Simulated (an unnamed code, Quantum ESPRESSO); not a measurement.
# honeycomb BeS, 1 layer in a field-effect set-up, part 7 of 8

Aim: where the induced charge goes and how the bands change when honeycomb BeS, 1 layer is doped by a gate.

Quantum ESPRESSO 7.5; plane-wave DFT, LDA, GBRV ultrasoft pseudopotentials; geometry by the unnamed code with PAW datasets.

So far. Step 21 (Projected density of states): The atomic orbitals miss 0.7 % of the occupied states; for empty states the projections can miss much more. Step 21 (Projected density of states): On so few k points the sharp peaks and dips of the DOS are largely sampling.

## Step 22: SCF with pw.x, with diagonalization = cg

A sensitivity test on the input.

g1.w0.in reads:

```
&control
  prefix = 'g1.w0'
  outdir = './out'
  pseudo_dir = './pseudo'
  calculation = 'scf'
  tprnfor = .true.
  tefield = .true.
  dipfield = .true.
  gate = .true.
/
&system
  ibrav = 0
  nat = 2
  ntyp = 2
  ecutwfc = 40
  ecutrho = 200
  occupations = 'smearing'
  smearing = 'fd'
  degauss = 0.004
  edir = 3
  emaxpos = 0.251636
  eopreg = 0.01
  eamp = 0.0
  zgate = 0.263636
  block = .true.
  block_1 = 0.172727
  block_2 = 0.354545
  block_height = 2.0
  tot_charge = -0.0207
  nbnd = 11
/
&electrons
  conv_thr = 1e-07
  mixing_beta = 0.4
  electron_maxstep = 120
  mixing_mode = 'local-TF'
  diagonalization = 'cg'
/
ATOMIC_SPECIES
  S   32.0600  s_lda_v1.4.uspp.F.UPF
  Be  9.0122  be_lda_v1.4.uspp.F.UPF
CELL_PARAMETERS angstrom
  3.45753112575276 0.00000000000000 -0.00000000000000
  -1.72876556287638 2.99430978927730 0.00000000000000
  -0.00000000000000 0.00000000000000 22.00000000000000
ATOMIC_POSITIONS crystal
  S   0.666666666667 0.333333333333 0.500000003812
  Be  0.333333333333 0.666666666667 0.499999996188
K_POINTS automatic
  12 12 1 0 0 0
```

Run with:

```bash
OMP_NUM_THREADS=1 mpirun -n 2 pw.x -nk 2 -in g1.w0.in > g1.w0.out
```

The program printed:

```text
[banner, memory and clock lines left out]
Program PWSCF v.7.5 starts
[citation notice left out]

[...]
Message from routine setup:
[...]
bravais-lattice index     =            0
     lattice parameter (alat)  =       6.5338  a.u.
     unit-cell volume          =    1537.0292 (a.u.)^3
     number of atoms/cell      =            2
     number of atomic types    =            2
     number of electrons       =        10.02
     number of Kohn-Sham states=           11
     kinetic-energy cutoff     =      40.0000  Ry
     charge density cutoff     =     200.0000  Ry
     scf convergence threshold =      1.0E-07
     mixing beta               =       0.4000
     number of iterations used =            8  local-TF  mixing
     Exchange-correlation=  SLA  PZ   NOGX NOGC
                           (   1   1   0   0   0   0   0)

[...]
PseudoPot. # 1 for S  read from file:
     ./pseudo/s_lda_v1.4.uspp.F.UPF
     Pseudo is Ultrasoft + core correction, Zval =  6.0
     Generated by new atomic code, or converted to UPF format
     Using radial grid of  907 points,  6 beta functions with:
                l(1) =   0
                l(2) =   0
                l(3) =   1
                l(4) =   1
                l(5) =   2
                l(6) =   2
     Q(r) pseudized with  8 coefficients,  rinner =    1.300   1.300   1.300
                                                       1.300   1.300

     PseudoPot. # 2 for Be read from file:
     ./pseudo/be_lda_v1.4.uspp.F.UPF
     Pseudo is Ultrasoft, Zval =  4.0
     Generated by new atomic code, or converted to UPF format
     Using radial grid of  769 points,  6 beta functions with:
                l(1) =   0
                l(2) =   0
                l(3) =   0
                l(4) =   1
                l(5) =   1
                l(6) =   2
     Q(r) pseudized with 10 coefficients,  rinner =    1.000   1.000   1.000
                                                       1.000   1.000

     atomic species   valence    mass     pseudopotential
     S                 6.00    32.06000     S ( 1.00)
     Be                4.00     9.01220     Be( 1.00)

      6 Sym. Ops. (no inversion) found

                                    s                        frac. trans.

      isym =  1     identity

 cryst.   s( 1) = (     1          0          0      )
                  (     0          1          0      )
                  (     0          0          1      )

 cart.    s( 1) = (  1.0000000  0.0000000  0.0000000 )
                  (  0.0000000  1.0000000  0.0000000 )
                  (  0.0000000  0.0000000  1.0000000 )

      isym =  2     120 deg rotation - cryst. axis [0,0,1]

 cryst.   s( 2) = (     0          1          0      )
                  (    -1         -1          0      )
                  (     0          0          1      )

 cart.    s( 2) = ( -0.5000000 -0.8660254  0.0000000 )
                  (  0.8660254 -0.5000000  0.0000000 )
                  (  0.0000000  0.0000000  1.0000000 )

      isym =  3     120 deg rotation - cryst. axis [0,0,-1]

 cryst.   s( 3) = (    -1         -1          0      )
                  (     1          0          0      )
                  (     0          0          1      )

 cart.    s( 3) = ( -0.5000000  0.8660254  0.0000000 )
                  ( -0.8660254 -0.5000000  0.0000000 )
                  (  0.0000000  0.0000000  1.0000000 )

      isym =  4     inv. 180 deg rotation - cart. axis [1,0,0]

 cryst.   s( 4) = (    -1          0          0      )
                  (     1          1          0      )
                  (     0          0          1      )

 cart.    s( 4) = ( -1.0000000  0.0000000  0.0000000 )
                  (  0.0000000  1.0000000  0.0000000 )
                  (  0.0000000  0.0000000  1.0000000 )

      isym =  5     inv. 180 deg rotation - cryst. axis [0,1,0]

 cryst.   s( 5) = (     1          1          0      )
                  (     0         -1          0      )
                  (     0          0          1      )

 cart.    s( 5) = (  0.5000000  0.8660254  0.0000000 )
                  (  0.8660254 -0.5000000  0.0000000 )
                  (  0.0000000  0.0000000  1.0000000 )

      isym =  6     inv. 180 deg rotation - cryst. axis [1,1,0]

 cryst.   s( 6) = (     0         -1          0      )
                  (    -1          0          0      )
                  (     0          0          1      )

 cart.    s( 6) = (  0.5000000 -0.8660254  0.0000000 )
                  ( -0.8660254 -0.5000000  0.0000000 )
                  (  0.0000000  0.0000000  1.0000000 )

[...]
number of k points=    19  Fermi-Dirac smearing, width (Ry)=  0.0040
[...]
Dense  grid:    73477 G-vectors     FFT dimensions: (  30,  30, 192)

     Smooth grid:    52541 G-vectors     FFT dimensions: (  27,  27, 180)

     Adding charged plate to compensate the charge of the system - add_gatefield
     see PRB 89, 245406 (2014), works only for 2D systems perpendicular to z
                                i.e. 3rd lattice vector is (0,0,c)

        prefactor of the potential in [Ha a.u.]:    -0.003518
               position of the gate within cell:     0.26364
         ion-gate + gate-gate contribution to the total energy:    -0.526960
                         gate-gate contribution:     0.000505

        Adding potential to prevent charge spilling into region of the gate
        Potential is linearly increased and decreased within the first/last eopreg of block_size
        block_size =  0.18182 in units of unit cell length
[...]
------------------
     c_bands:  1 eigenvalues not converged
     c_bands:  1 eigenvalues not converged
[...]
negative rho (up, down):  1.823E-06 0.000E+00

[...]
Dipole               -0.4491 Ry au,         -1.1415 Debye
[...]
total energy              =     -52.68900531 Ry
     estimated scf accuracy    <       0.00358647 Ry

     iteration #  5     ecut=    40.00 Ry     beta= 0.40
[...]
[...]
------------------
[...]
negative rho (up, down):  7.288E-08 0.000E+00

[...]
Dipole               -0.4468 Ry au,         -1.1357 Debye
[...]
total energy              =     -52.68905338 Ry
     estimated scf accuracy    <       0.00220411 Ry

     iteration #  6     ecut=    40.00 Ry     beta= 0.40
[...]
[...]
------------------
[...]
negative rho (up, down):  2.875E-03 0.000E+00

[...]
Dipole               -0.3860 Ry au,         -0.9812 Debye
[...]
total energy              =     -52.68863569 Ry
     estimated scf accuracy    <       0.00178537 Ry

[...]
iteration # 13     ecut=    40.00 Ry     beta= 0.40
[...]
[...]
------------------
[...]
negative rho (up, down):  7.666E-04 0.000E+00

[...]
Dipole               -0.1640 Ry au,         -0.4168 Debye
[...]
total energy              =     -52.68817905 Ry
     estimated scf accuracy    <       0.00000285 Ry

     iteration # 14     ecut=    40.00 Ry     beta= 0.40
[...]
[...]
------------------
[...]
negative rho (up, down):  2.951E-04 0.000E+00

[...]
Dipole               -0.1625 Ry au,         -0.4131 Debye
[...]
total energy              =     -52.68818062 Ry
     estimated scf accuracy    <       0.00000097 Ry

     iteration # 15     ecut=    40.00 Ry     beta= 0.40
[...]
[...]
------------------
[...]
negative rho (up, down):  2.355E-04 0.000E+00

[...]
Dipole               -0.1619 Ry au,         -0.4116 Debye
[...]
total energy              =     -52.68818023 Ry
     estimated scf accuracy    <       0.00000020 Ry

     iteration # 16     ecut=    40.00 Ry     beta= 0.40
[...]
[...]
------------------
[...]
negative rho (up, down):  1.158E-04 0.000E+00

[...]
Dipole               -0.1620 Ry au,         -0.4119 Debye
[...]
End of self-consistent calculation

          k = 0.0000 0.0000 0.0000 (  6647 PWs)   bands (ev):

  -102.0608 -17.1898  -7.2040  -5.6383  -5.6383  -0.0555   1.3736   1.3736
     1.3748   1.7496   2.4316

     occupation numbers
     1.0000   1.0000   1.0000   1.0000   1.0000   0.0000   0.0000   0.0000
     0.0000   0.0000   0.0000

          k = 0.0000 0.0962 0.0000 (  6645 PWs)   bands (ev):

  -102.0608 -17.1349  -7.1206  -5.9985  -5.7676   0.1168   1.2417   1.5653
     1.6974   1.9176   2.7385

     occupation numbers
     1.0000   1.0000   1.0000   1.0000   1.0000   0.0000   0.0000   0.0000
     0.0000   0.0000   0.0000

[...]
the Fermi energy is    -0.8792 ev

!    total energy              =     -52.68818078 Ry
     estimated scf accuracy    <       0.00000002 Ry
     smearing contrib. (-TS)   =      -0.00030000 Ry
     internal energy E=F+TS    =     -52.68788077 Ry

     The total energy is F=E-TS. E is the sum of the following terms:
     one-electron contribution =    -215.88291769 Ry
     hartree contribution      =     104.03179134 Ry
     xc contribution           =     -13.20490286 Ry
     ewald contribution        =      72.89489420 Ry
     electric field correction =       0.00021469 Ry
     gate field correction     =      -0.52696044 Ry

     convergence has been achieved in  16 iterations

     negative rho (up, down):  1.158E-04 0.000E+00

     Forces acting on atoms (cartesian axes, Ry/au):

     atom    1 type  1   force =     0.00000000    0.00000000   -0.00133365
     atom    2 type  2   force =     0.00000000    0.00000000    0.00133365
     The non-local contrib.  to forces
     atom    1 type  1   force =     0.00000000    0.00000000   -0.00502637
     atom    2 type  2   force =     0.00000000   -0.00000000    0.00082936
     The ionic contribution  to forces
     atom    1 type  1   force =    -0.00000000    0.00000000    0.00000114
     atom    2 type  2   force =     0.00000000   -0.00000000   -0.00000114
     The local contribution  to forces
     atom    1 type  1   force =    -0.00000000    0.00000000   -0.03429833
     atom    2 type  2   force =     0.00000000   -0.00000000   -0.02455129
     The core correction contribution to forces
     atom    1 type  1   force =     0.00000000   -0.00000000    0.00021995
     atom    2 type  2   force =     0.00000000    0.00000000    0.00000000
     The Hubbard contrib.    to forces
     atom    1 type  1   force =     0.00000000    0.00000000    0.00000000
     atom    2 type  2   force =     0.00000000    0.00000000    0.00000000
     The SCF correction term to forces
     atom    1 type  1   force =    -0.00000000    0.00000000   -0.00001963
     atom    2 type  2   force =    -0.00000002    0.00000001   -0.00001378

     Gate contribution to forces:
     atom    1 type  1   force =     0.00000000    0.00000000    0.02225900
     atom    2 type  2   force =     0.00000000    0.00000000    0.01483933

     Total force =     0.001886     Total SCF correction =     0.000024

[...]
```

Hardware: 2 MPI ranks of Arm Neoverse V2, shared host.

The Fermi energy comes to -0.879 eV against -0.876 eV, on pw.x's own zeros, which move with the slab's dipole; no bands were compared.

(Continued in part 8 of 8.)

[Logs are printed without paths, hosts, clocks, repeated set-up lines and the standing remarks that a program may print on its own settings, such as how far it seeks lower states.]

[Hosts, paths, dates, database ids (printed as entryN), source tags and the programs' standing remarks are cut or masked in the printed files.]

[Maps of the electrostatic potential energy from the unnamed code leave out the sawtooth potential of an applied field or a dipole correction, so their vacuum need not be flat; planar profiles and work functions include it.]
